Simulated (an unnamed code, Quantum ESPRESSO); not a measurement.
# Evanescent states of CaTiO3, cubic perovskite type, lattice constant set to 3.968 Å, part 3 of 4

Aim: how fast states decay in the gap of CaTiO3, cubic perovskite type, lattice constant set to 3.968 Å.

Quantum ESPRESSO 7.5; plane-wave DFT, PBE, GBRV ultrasoft pseudopotentials; cross-check by the unnamed code with PAW datasets.

So far. Step 2 (Self-consistent run): The run needed 13 iterations to bring the estimated error under 1e-09 Ry.

## Step 3: Complex band structure (continued)

Level of this step: complex band structure by pwcond; plane-wave DFT, PBE, GBRV ultrasoft pseudopotentials (Quantum ESPRESSO).

K across = (1/4, 0) in the cell's reciprocal vectors; values within 0.0025 1/Å of each other count once, columns are sorted by size at each energy, a dash where no further value was kept. Im kz of the slowest decaying states against energy, zero at the highest filled level of the SCF mesh:

```csv
energy (eV),decay 1 (Å⁻¹),decay 2 (Å⁻¹),decay 3 (Å⁻¹)
-1.92,0.33,0.811,0.907
-1.60,0.07,0.083,0.234
-1.28,0.501,0.597,0.652
-0.96,0.554,0.637,0.701
-0.64,0.045,0.048,0.302
-0.32,0.165,0.213,0.365
-0.16,0.193,0.243,0.399
0.00,0.214,0.262,0.422
0.16,0.231,0.274,0.438
0.48,0.257,0.282,0.458
0.80,0.274,0.465,0.798
1.12,0.248,0.285,0.462
1.44,0.199,0.291,0.45
1.76,0.096,0.293,0.429
2.08,0.293,0.394,0.742
2.40,0.296,0.335,0.72
2.72,0.117,0.175,0.205
2.88,0.232,0.398,0.456
3.20,0.219,0.421,0.647
3.52,0.019,0.182,0.421
3.84,0.106,0.205,0.231
4.16,0.298,0.317,0.374
4.48,0.321,0.351,0.378
```

## Step 4: Complex bands with pwcond.x, with ewind = 2.0 and epsproj = 0.001

How much does a setting matter? One run is repeated with a change.

cbs.w.in

```
&inputcond
  outdir = './out'
  prefixl = 'scf'
  band_file = 'cbs.w'
  ikind = 0
  ewind = 2.0
  epsproj = 0.001
  nz1 = 7
  energy0 = 4.48
  denergy = -0.16
/
4
  0.00000000 0.00000000 1.00000000
  0.50000000 0.00000000 1.00000000
  0.50000000 0.50000000 1.00000000
  0.25000000 0.00000000 1.00000000
41
```

The run is started by

```bash
$ OMP_NUM_THREADS=1 mpirun -n 2 pwcond.x -in cbs.w.in > cbs.w.out
```

What it wrote:

```text
[banner, memory and clock lines left out]
Program PWCOND v.7.5 starts
[citation notice left out]

[...]
./out/scf.save/

[...]
negative rho (up, down):  1.961E-03 0.000E+00
     Reading collected, re-writing distributed wavefunctions

===== INPUT FILE containing the left lead =====

     GEOMETRY:

     lattice parameter (alat)  =       7.4984  a.u.
     the volume                =     421.6107 (a.u.)^3
     the cross section         =      56.2265 (a.u.)^2
     l of the unit cell        =       1.0000 (alat)
     number of atoms/cell      =            5
     number of atomic types    =            3

     crystal axes: (cart. coord. in units of alat)
               a(1) = (  1.0000  0.0000  0.0000 )
               a(2) = (  0.0000  1.0000  0.0000 )
               a(3) = (  0.0000  0.0000  1.0000 )

   Cartesian axes

     site n.     atom                  positions (alat units)
          1        Ca     tau(  1)=(  0.0000  0.0000  1.0000  )
          2        O      tau(  2)=(  0.5000  0.5000  1.0000  )
          3        Ti     tau(  3)=(  0.5000  0.5000  0.5000  )
          4        O      tau(  4)=(  0.5000  0.0000  0.5000  )
          5        O      tau(  5)=(  0.0000  0.5000  0.5000  )

     nr1s                      =           32
     nr2s                      =           32
     nr3s                      =           32
     nr1sx                     =           32
     nr2sx                     =           32
     nr3sx                     =           32
     nr1                       =           36
     nr2                       =           36
     nr3                       =           36
     nr1x                      =           36
     nr2x                      =           36
     nr3x                      =           36

 _______________________________
  Radii of nonlocal spheres:

     type       ibeta     ang. mom.          radius (alat units)
       Ca         1         0                    0.2683
       Ca         2         0                    0.2683
       Ca         3         1                    0.2683
       Ca         4         1                    0.2683
       Ca         5         2                    0.2683
       Ca         6         2                    0.2683
       O          1         0                    0.1671
       O          2         0                    0.1671
       O          3         1                    0.1671
       O          4         1                    0.1671
       O          5         2                    0.1671
       Ti         1         0                    0.2439
       Ti         2         0                    0.2439
       Ti         3         1                    0.2439
       Ti         4         1                    0.2439
       Ti         5         2                    0.2439
       Ti         6         2                    0.2439
----- General information -----

----- Complex band structure calculation -----

     nrx                       =           32
     nry                       =           32
     nz1                       =            7

     energy0               =         4.5E+00
     denergy               =        -1.6E-01
     nenergy               =         41
     ecut2d                =         4.0E+01
     ewind                 =         2.0E+00
     epsproj               =         1.0E-03

     number of k_|| points=    4
                       cryst. coord.
        k(    1) = (   0.0000000   0.0000000), wk =   0.2500000
        k(    2) = (   0.5000000   0.0000000), wk =   0.2500000
        k(    3) = (   0.5000000   0.5000000), wk =   0.2500000
        k(    4) = (   0.2500000   0.0000000), wk =   0.2500000
----- Information about left lead -----

     nocros                   =           31
     noins                    =           44
     norb                     =          106
     norbf                    =          106
     nrz                      =           32

      iorb      type   ibeta   ang. mom.   m       position (alat)
        1        1       1        0        1   taunew(   1)=(  0.0000  0.0000  0.0000)
        2        1       2        0        1   taunew(   2)=(  0.0000  0.0000  0.0000)
[...]
106        2       5        2        5   taunew( 106)=(  0.5000  0.5000  1.0000)
 ngper, shell number =          177          27
 ngper, n2d =          177          62
---  E-Ef =    4.4800000  k =    0.0000000   0.0000000
---  ie =          1  ik =          1
 Nchannels of the left tip =            1
 Right moving states:
   k1(2pi/a)   k2(2pi/a)   E-Ef (eV)
   0.1291701   0.0000000   4.4800000
 Left moving states:
   k1(2pi/a)   k2(2pi/a)   E-Ef (eV)
  -0.1291703  -0.0000000   4.4800000

---  E-Ef =    4.3200000  k =    0.0000000   0.0000000
---  ie =          2  ik =          1
 Nchannels of the left tip =            1
 Right moving states:
   k1(2pi/a)   k2(2pi/a)   E-Ef (eV)
   0.0982908   0.0000000   4.3200000
 Left moving states:
   k1(2pi/a)   k2(2pi/a)   E-Ef (eV)
  -0.0982911  -0.0000000   4.3200000
[... further energies and points left out ...]
---  E-Ef =   -1.7600000  k =    0.2500000   0.0000000
---  ie =         40  ik =          4
 Nchannels of the left tip =            3
 Right moving states:
   k1(2pi/a)   k2(2pi/a)   E-Ef (eV)
  -0.0079684   0.0000000  -1.7600000
  -0.1396442   0.0000000  -1.7600000
  -0.3017525  -0.0000000  -1.7600000
 Left moving states:
   k1(2pi/a)   k2(2pi/a)   E-Ef (eV)
   0.0079685   0.0000000  -1.7600000
   0.1396441   0.0000000  -1.7600000
   0.3017527  -0.0000000  -1.7600000

---  E-Ef =   -1.9200000  k =    0.2500000   0.0000000
---  ie =         41  ik =          4
 Nchannels of the left tip =            3
 Right moving states:
   k1(2pi/a)   k2(2pi/a)   E-Ef (eV)
  -0.0515076   0.0000000  -1.9200000
  -0.2291752   0.0000000  -1.9200000
  -0.3947624  -0.0000000  -1.9200000
 Left moving states:
   k1(2pi/a)   k2(2pi/a)   E-Ef (eV)
   0.0515077   0.0000000  -1.9200000
   0.2291752   0.0000000  -1.9200000
   0.3947626  -0.0000000  -1.9200000

[...]
```

The changed values were drawn from a wide range, not chosen for quality; the comparison shows what they did here together.

Beside the run it was changed from:

| quantity | this run | unchanged run | difference |
| --- | --- | --- | --- |
| peak of the smallest κ at the zone centre (Å⁻¹) | 0.247 | 0.245 | 0.0020 |
| peak of the smallest κ at (1/2, 0) (Å⁻¹) | 0.283 | 0.282 | 0.0010 |
| peak of the smallest κ at (1/2, 1/2) (Å⁻¹) | 0.334 | 0.334 | 0 |

The physical values in this table move by up to 0.82 %.

(Continued in part 4 of 4.)

[Logs are printed without paths, hosts, clocks, repeated set-up lines and the standing remarks that a program may print on its own settings, such as how far it seeks lower states.]

[Hosts, paths, dates, database ids (printed as entryN), source tags and the programs' standing remarks are cut or masked in the printed files.]

[Maps of the electrostatic potential energy from the unnamed code leave out the sawtooth potential of an applied field or a dipole correction, so their vacuum need not be flat; planar profiles and work functions include it.]
